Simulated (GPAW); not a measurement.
## How Cu absorbs and reflects light

Aim: the dielectric function of Cu, and the optical constants that follow from it.

Main program and level: GPAW 26.7.0; DFT, PBE, plane-wave PAW (GPAW data sets), scalar-relativistic, RPA, optical limit.

## (1) Set-up

The structure is cubic, space group Fm-3m (No. 225). Conventional cell: a = 3.615 Å, b = 3.615 Å, c = 3.615 Å, α = 90.00°, β = 90.00°, γ = 90.00°. Nearest to Cu lie 12 Cu at 2.56 Å.

## (2) Ground state

The self-consistent density comes first; it also tells whether there is a gap, which decides the occupations and the need for a Drude term.

This step: DFT, PBE, plane-wave PAW (GPAW data sets), scalar-relativistic, ground state (GPAW 26.7.0).

The input, gs.py:

```python
from ase import Atoms
from ase.dft.bandgap import bandgap
from gpaw import GPAW, PW, FermiDirac

atoms = Atoms(['Cu'],
              cell=[[0.000000000000, 1.807500000000, 1.807500000000],
                    [1.807500000000, 0.000000000000, 1.807500000000],
                    [1.807500000000, 1.807500000000, 0.000000000000]],
              scaled_positions=[[0.000000000000, 0.000000000000, 0.000000000000]],
              pbc=[True, True, True])
atoms.calc = GPAW(mode=PW(500), xc='PBE', kpts={'size': (11, 11, 11), 'gamma': True},
                  occupations=FermiDirac(0.05), maxiter=150, txt='gs.txt')
print('energy (eV)', atoms.get_potential_energy())
print('Fermi level (eV)', atoms.calc.get_fermi_level())
print('valence electrons', atoms.calc.get_number_of_electrons())
print('gap (eV)', bandgap(atoms.calc, output=None)[0])
print('direct gap (eV)', bandgap(atoms.calc, direct=True, output=None)[0])
atoms.calc.write('gs.gpw')
```

Launch:

```sh
$ OMP_NUM_THREADS=1 python gs.py
```

Numbers of over 12 decimals in the logs are rounded to 6 here.

What it wrote:

```text
__  _  _
 | _ |_)|_||  |
 |__||  | ||/\| - 26.7.0

Versions:
  Python: 3.12.14
  ASE:    3.29.0
  Numpy:  2.5.5
  Scipy:  1.18.1
  Libxc:  7.0.0

Input parameters:
  mode=PW(ecut=500.0),
  kpts=MonkhorstPack(size=(11, 11, 11), gamma=True),
  maxiter=150,
  occupations=Occupations(name='fermi-dirac', width=0.05, fixmagmom=False),
  xc=XC(name='PBE')

Diagonalizing LCAO Hamiltonian
Converting LCAO to pw mode

       Cu

Atoms  # Å, Bohr magnetons
|   | symbol |        x |        y |        z |    initial magnetic moments |
| 0 |     Cu | 0.000000 | 0.000000 | 0.000000 | ( 0.0000,  0.0000,  0.0000) |

Unit cell  # Å
| periodic |        x |        y |        z |  lengths |    angles |
|      yes | 0.000000 | 1.807500 | 1.807500 | 2.556191 | 60.000000 |
|      yes | 1.807500 | 0.000000 | 1.807500 | 2.556191 | 60.000000 |
|      yes | 1.807500 | 1.807500 | 0.000000 | 2.556191 | 60.000000 |

Number of symmetries: 48
Symmetry operations  # r_c * U_cc + t_c -> r_c
|    | kind |            matrix            |
|  0 |  σ   |  1, 0, 0,  1, 0,-1,  1,-1, 0 |
|  1 |  C2  |  1, 0, 0,  1,-1, 0,  1, 0,-1 |
|  2 |  E   |  1, 0, 0,  0, 1, 0,  0, 0, 1 |
|  3 |  σ   |  1, 0, 0,  0, 0, 1,  0, 1, 0 |
|  4 |  C4  |  1, 0,-1,  1, 0, 0,  1,-1, 0 |
|  5 |  S6  |  1, 0,-1,  1,-1, 0,  1, 0, 0 |
|  6 |  σ   |  1, 0,-1,  0, 1,-1,  0, 0,-1 |
|  7 |  C3  |  1, 0,-1,  0, 0,-1,  0, 1,-1 |
|  8 |  S6  |  1,-1, 0,  1, 0, 0,  1, 0,-1 |
|  9 |  C4  |  1,-1, 0,  1, 0,-1,  1, 0, 0 |
| 10 |  C3  |  1,-1, 0,  0,-1, 1,  0,-1, 0 |
| 11 |  σ   |  1,-1, 0,  0,-1, 0,  0,-1, 1 |
| 12 |  σ   |  0, 1, 0,  1, 0, 0,  0, 0, 1 |
| 13 |  C4  |  0, 1, 0,  0, 1,-1, -1, 1, 0 |
| 14 |  C3  |  0, 1, 0,  0, 0, 1,  1, 0, 0 |
| 15 |  S6  |  0, 1, 0, -1, 1, 0,  0, 1,-1 |
| 16 |  C2  |  0, 1,-1,  1, 0,-1,  0, 0,-1 |
| 17 |  σ   |  0, 1,-1,  0, 1, 0, -1, 1, 0 |
| 18 |  S4  |  0, 1,-1,  0, 0,-1,  1, 0,-1 |
| 19 |  C4  |  0, 1,-1, -1, 1, 0,  0, 1, 0 |
| 20 |  C3  |  0, 0, 1,  1, 0, 0,  0, 1, 0 |
| 21 |  σ   |  0, 0, 1,  0, 1, 0,  1, 0, 0 |
| 22 |  S6  |  0, 0, 1,  0,-1, 1, -1, 0, 1 |
| 23 |  C4  |  0, 0, 1, -1, 0, 1,  0,-1, 1 |
| 24 |  S4  |  0, 0,-1,  1, 0,-1,  0, 1,-1 |
| 25 |  C3  |  0, 0,-1,  0, 1,-1,  1, 0,-1 |
| 26 |  C2  |  0, 0,-1,  0,-1, 0, -1, 0, 0 |
| 27 |  S6  |  0, 0,-1, -1, 0, 0,  0,-1, 0 |
| 28 |  S4  |  0,-1, 1,  1,-1, 0,  0,-1, 0 |
| 29 |  C4  |  0,-1, 1,  0, 0, 1, -1, 0, 1 |
| 30 |  C2  |  0,-1, 1,  0,-1, 0,  1,-1, 0 |
| 31 |  σ   |  0,-1, 1, -1, 0, 1,  0, 0, 1 |
| 32 |  C3  |  0,-1, 0,  1,-1, 0,  0,-1, 1 |
| 33 |  S6  |  0,-1, 0,  0, 0,-1, -1, 0, 0 |
| 34 |  S4  |  0,-1, 0,  0,-1, 1,  1,-1, 0 |
| 35 |  C2  |  0,-1, 0, -1, 0, 0,  0, 0,-1 |
| 36 |  C2  | -1, 1, 0,  0, 1, 0,  0, 1,-1 |
| 37 |  S6  | -1, 1, 0,  0, 1,-1,  0, 1, 0 |
| 38 |  S4  | -1, 1, 0, -1, 0, 1, -1, 0, 0 |
| 39 |  C3  | -1, 1, 0, -1, 0, 0, -1, 0, 1 |
| 40 |  S6  | -1, 0, 1,  0, 0, 1,  0,-1, 1 |
| 41 |  C2  | -1, 0, 1,  0,-1, 1,  0, 0, 1 |
| 42 |  C3  | -1, 0, 1, -1, 1, 0, -1, 0, 0 |
| 43 |  S4  | -1, 0, 1, -1, 0, 0, -1, 1, 0 |
| 44 |  C2  | -1, 0, 0,  0, 0,-1,  0,-1, 0 |
| 45 |  i   | -1, 0, 0,  0,-1, 0,  0, 0,-1 |
| 46 |  σ   | -1, 0, 0, -1, 1, 0, -1, 0, 1 |
| 47 |  C2  | -1, 0, 0, -1, 0, 1, -1, 1, 0 |

BZ-sampling:
  Number of BZ points: 1331
  Number of IBZ points: 56

  Monkhorst-Pack size: [11, 11, 11]
  Monkhorst-Pack shift: [0, 0, 0]

K-points  # in reciprocal-cell coordinates
|     |                                coordinates |     weight |
|   0 | (  0.00000000,   0.00000000,   0.00000000) | 0.00075131 |
|   1 | (  0.09090909,   0.09090909,   0.00000000) | 0.00450789 |
|   2 | (  0.09090909,   0.09090909,   0.09090909) | 0.00601052 |
|   3 | (  0.18181818,   0.09090909,   0.09090909) | 0.00901578 |
|   4 | (  0.18181818,   0.18181818,   0.00000000) | 0.00450789 |
|   5 | (  0.18181818,   0.18181818,   0.09090909) | 0.01803156 |
|   6 | (  0.18181818,   0.18181818,   0.18181818) | 0.00601052 |
|   7 | (  0.27272727,   0.18181818,   0.09090909) | 0.01803156 |
|   8 | (  0.27272727,   0.18181818,   0.18181818) | 0.01803156 |
|   9 | (  0.27272727,   0.27272727,   0.00000000) | 0.00450789 |
| ... |                                            |            |
|  55 | (  0.45454545,   0.45454545,   0.45454545) | 0.00601052 |

Plane wave coefficients: 310
Cutoff: 500.0 eV

Spin-components: 1 (collinear spins)
Bands:           9
Projectors:      6
Spin-degeneracy: 2
Datatype:        complex128

Parallelization:
  kpt:    1
  domain: 1
  band:   1

Density:
  Valence electrons: 11.0
  Components: 1
  Grid points: [14 14 14]
  Charge: 0.0  # |e|

Potential:
  Grid points: [14 14 14]

species:
  Cu:
    name:    Copper
    id:
    Z:       29.0
    valence: 11
    core:    18
    charge:  0.0  # [|e|]
    compensation charges:
      type: gauss
      rc: 0.33  # [Å]
      lmax: 2
    cutoffs:
      filter: 2.06  # [Å]
      core: 2.43  # [Å]
    projectors
    | kind |    occ | energy [eV] | rcut [Å] |
    |   4s |  1.000 |      -4.609 |    1.164 |
    |   4p |  0.000 |      -0.698 |    1.164 |
    |   3d | 10.000 |      -5.039 |    1.058 |
    |    s |        |      22.603 |    1.164 |
    |    p |        |      26.513 |    1.164 |
    |    d |        |      22.172 |    1.058 |

    Using partial waves for Cu as LCAO basis

Reference energy: -45021.451841  # eV

eigensolver:
  PPCG
  Converge bands: occupied
  niter=2

density mixing:
  MSR1-Mixer
  Pratt-step length: 0.05
  Maximum mixing coefficient: 0.75
  Old densities: 10
  SVD Regularization: 0.005
  Good broyden scale: 1.0
  Trust region scale: 1.0
  Backstep threshold: 4.0
  History deletion threshold: 6.0
  Fourier metric: weight=20.0, sigma=0.015

occupation numbers:
  Fermi-Dirac:
    width: 0.0500  # eV

poisson solver:
  ecut: 4000.0  # eV

xc functional:
  name: PBE with 2 nearest neighbor stencil

convergence criteria:
- Maximum [total energy] change in last 3 cyles: 0.0005 eV / valence electron
- Maximum integral of absolute [dens]ity change: 0.0001 electrons / valence electron
- Maximum integral of absolute [eigenst]ate change: 4e-08 eV^2 / valence electron
maximum number of iterations: 150

SCF iterations
|iter     |      energy | eigst |  dens |
|iter:   1||   -4.625299 | +0.09 |       |
|iter:   2||   -4.254010 | -2.31 | -0.89 |
|iter:   3||   -3.686396 | -1.37 | -0.99 |
|iter:   4||   -3.676425 | -4.02 | -1.79 |
|iter:   5||   -3.669134 | -3.38 | -1.95 |
|iter:   6||   -3.669144 | -5.72 | -3.57 |
|iter:   7||   -3.669141c| -6.14 | -3.61 |
|iter:   8||   -3.669141c| -8.35c| -4.50c|

Converged in 8 steps
SCF loop duration: 2.249 s (0.281 s/step)
Energy contributions relative to reference atoms: (reference = -45021.451841)

Energy contributions:
  Kinetic:         -12.220572
  Coulomb:           9.555524
  Zero:              0.073821
  External:          0.000000
  Xc:               -1.077219
  Entropy:          -0.001390
  Spinorbit:         0.000000
  ----------------------------
  Free energy:      -3.669836
  Extrapolated:     -3.669141

dipole moment: (-7.878077, -7.878077, -7.878077)  # |e|*Ang

Fermi level: 8.138
Eigenvalues  # (at kpt = [0.000, 0.000, 0.000])
| band index |      eig [eV] | occ [0-2] |
|          0 |        -1.327 |     2.000 |
|          1 |         5.026 |     2.000 |
|          2 |         5.026 |     2.000 |
|          3 |         5.026 |     2.000 |
|          4 |         5.845 |     2.000 |
|          5 |         5.845 |     2.000 |
|          6 |        33.455 |     0.000 |
|          7 |        33.455 |     0.000 |
|          8 |        33.455 |     0.000 |

No gap
No difference between direct/indirect transitions

--- standard output ---
energy (eV) -3.669141
Fermi level (eV) 8.137771
valence electrons 11.0
gap (eV) 0.0
direct gap (eV) 0.0
```

Elapsed: 3.5 s, on 1 thread of Arm Neoverse V2, shared host; peak memory 0.14 GiB.

Numbers from this step:

```
energy       : -3.669 eV
Fermi energy : 8.138 eV
electrons    : 11
```

There are states at the Fermi level within the smearing, so the occupations stay smeared and the carriers get a Drude term.

## (3) Bands for the response

The response needs many more empty bands than the density does.

This step: DFT, PBE, plane-wave PAW (GPAW data sets), scalar-relativistic, bands at fixed density (GPAW 26.7.0).

The input, nscf.py:

```python
from ase.dft.bandgap import bandgap
from gpaw import GPAW, FermiDirac

calc = GPAW('gs.gpw').fixed_density(kpts={'size': (24, 24, 24), 'gamma': True}, nbands=21, convergence={'bands': 15},
                                    occupations=FermiDirac(0.05), txt='nscf.txt')
print('gap (eV)', bandgap(calc, output=None)[0])
print('direct gap (eV)', bandgap(calc, direct=True, output=None)[0])
print('top band over the Fermi level (eV)', min(calc.get_eigenvalues(kpt=k)[14] for k in range(len(calc.get_ibz_k_points()))) - calc.get_fermi_level())
calc.write('full.gpw', mode='all')
```

Launch:

```sh
$ OMP_NUM_THREADS=1 python nscf.py
```

What it wrote:

```text
Diagonalizing LCAO Hamiltonian
Converting LCAO to pw mode
convergence criteria:
- Maximum integral of absolute [eigenst]ate change: 4e-08 eV^2 / valence electron
maximum number of iterations: 150

SCF iterations
|iter     |      energy | eigst |  dens |
|iter:   1||             | +2.73 |       |
|iter:   2||             | +0.67 |       |
|iter:   3||             | -1.74 |       |
|iter:   4||             | -3.72 |       |
|iter:   5||             | -5.65 |       |
|iter:   6||             | -7.20 |       |
|iter:   7||             | -8.26c|       |
SCF steps: 7
  __  _  _
 | _ |_)|_||  |
 |__||  | ||/\| - 26.7.0

Versions:
  Python: 3.12.14
  ASE:    3.29.0
  Numpy:  2.5.5
  Scipy:  1.18.1
  Libxc:  7.0.0

Input parameters:
  mode=PW(ecut=500.0),
  convergence={'bands': 15},
  gpts=array([14, 14, 14]),
  kpts=MonkhorstPack(size=(24, 24, 24), gamma=True),
  maxiter=150,
  nbands=21,
  occupations=Occupations(name='fermi-dirac', width=0.05, fixmagmom=False),
  parallel={},
  xc=XC(name='PBE')

--- standard output ---
gap (eV) 0.0
direct gap (eV) 0.0
top band over the Fermi level (eV) 32.051423
```

Run time: 28 s. Hardware: 1 thread; peak memory 0.22 GiB.

(Continued in part 2 of 2.)

[Machine, clock and banner lines and Python warnings are left out of the logs.]

[Logs are printed without paths, hosts, clocks, repeated set-up lines and the standing remarks that a program may print on its own settings, such as how far it seeks lower states.]

[Hosts, paths, dates, database ids (printed as entryN), source tags and the programs' standing remarks are cut or masked in the printed files.]
